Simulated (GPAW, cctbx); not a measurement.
## CO2: what bonding does to one electron reflection, worked out

CO2, P4_2/mnm (no. 136), a = 5.5405 Å, b = 5.5405 Å, c = 2.1440 Å, α = 90.00°, β = 90.00°, γ = 90.00°.

```csv
atom,mult.,x,y,z
O1,4,0.3717,0.3717,0
C1,2,0,0,0
```

The structure was built from the rutile structure type, with a starting volume within about 10 % of a database entry's, and then relaxed; it need not be the stable form.

A DFT run (GPAW, PBE, 550 eV, 9×4×4 k-points (along the axes of the calculation cell), Fermi–Dirac width 0.05 eV) gives the static X-ray structure factor of 210 as 16.657 e for the conventional cell; superposed free atoms give 16.020 e. **Problem.** Find the Fourier component V of the crystal potential and the two-beam extinction distance at 300 kV in both cases, then the holographic phase shift per nanometre.

## 1. Geometry

The cell volume is Ω = 65.81 Å³ and d(210) = 2.4778 Å, so g = 1/d = 0.4036 Å⁻¹.

## 2. The nuclei

Electrons feel nuclei as well as electrons, so the nuclear charges are summed with the same phases.

Phase sums Σ exp(2πi h·x), turned so that the total is real and positive: O +2.884, C 0.000. Then F_Z = 8 × (+2.884) + 6 × (0.000) = 23.07 e. The electron term has the same sign for this reflection.

## 3. Mott–Bethe

Poisson's equation, term by term, gives V = (e/4πε₀)(F_Z − F)/(πΩg²), with e/4πε₀ = 14.3996 V Å.

The prefactor is 14.3996 × 2.4778²/(π × 65.81) = 0.42758 V per electron. Free atoms: (23.07 − 16.020) × 0.42758 = 3.014 V. Crystal: (23.07 − 16.657) × 0.42758 = 2.741 V. F changes by +3.98 % and V by -9.0 %: the same 0.64 e is measured against F_Z − F = 7.0 e in place of F = 16.0 e.

## 4. Extinction distance

In the two-beam case ξ = 1/(λU) with U = 2γm₀eV/h², that is ξ = 150.41 V Å²/(γλV).

At 300 kV, λ = 0.01969 Å and γ = 1.5871. Free atoms: ξ = 1597 Å. Crystal: ξ = 1756 Å. The thickness fringes go as sin²(πt/ξ), so the two patterns slip by a quarter of a period when t|1/ξ₁ − 1/ξ₀| = 1/4, at t ≈ 442 nm. Thermal motion, absorption and many-beam coupling, left out here, change a real pattern.

## 5. Phase shift

A slab run (normal [100], unrelaxed) gives a mean inner potential of 9.61 V; free atoms give 9.84 V. The phase shift is φ = C_E V₀ t, with C_E = (2π/λE)(E + m₀c²)/(E + 2m₀c²).

C_E = 6.526 × 10⁻³ rad/(V nm). The shift is 0.0627 rad/nm in the crystal and 0.0642 rad/nm for free atoms. A sample 50 nm thick gives φ = 3.13 rad; read with the free-atom value it would seem 48.8 nm thick.

## 6. Answer

V(210) is 2.74 V against 3.01 V, and ξ is 1756 against 1597 Å. The phase shift is 0.063 rad/nm, and free atoms would misjudge a thickness by -2 %. Limits: static atoms, two beams.

Measured cost of this study's runs, whether or not they are used above (CO2), on shared hosts:

| program | run | level | atoms | k-mesh | cutoff | hardware | wall time |
| --- | --- | --- | --- | --- | --- | --- | --- |
| GPAW | relaxation | PBE | 6 | 5×3×3 | 900 eV | 4 MPI ranks of AMD EPYC 7B13 (Zen 3) | 97 s |
| GPAW | SCF and density | PBE | 6 | 9×4×4 | 550 eV | 4 MPI ranks of AMD EPYC 7B13 (Zen 3) | 9.2 s |
| cctbx | structure factors | – | – | – | – | 1 thread of AMD EPYC 7B13 (Zen 3) | 0.29 s |
| GPAW | slab of the crystal | PBE | – | 8×3×1 | 550 eV | 4 MPI ranks of AMD EPYC 7B13 (Zen 3) | 25 s |

Each time is that of one step. Some steps read the files of earlier runs, which need not all be listed here.

[Outputs are excerpts: Python notices, other lines and further rows are left out; steps that failed or that the build refused (PBEsol, TPSS) are not shown.]

[Logs are printed without paths, hosts, clocks, repeated set-up lines and the standing remarks that a program may print on its own settings, such as how far it seeks lower states.]
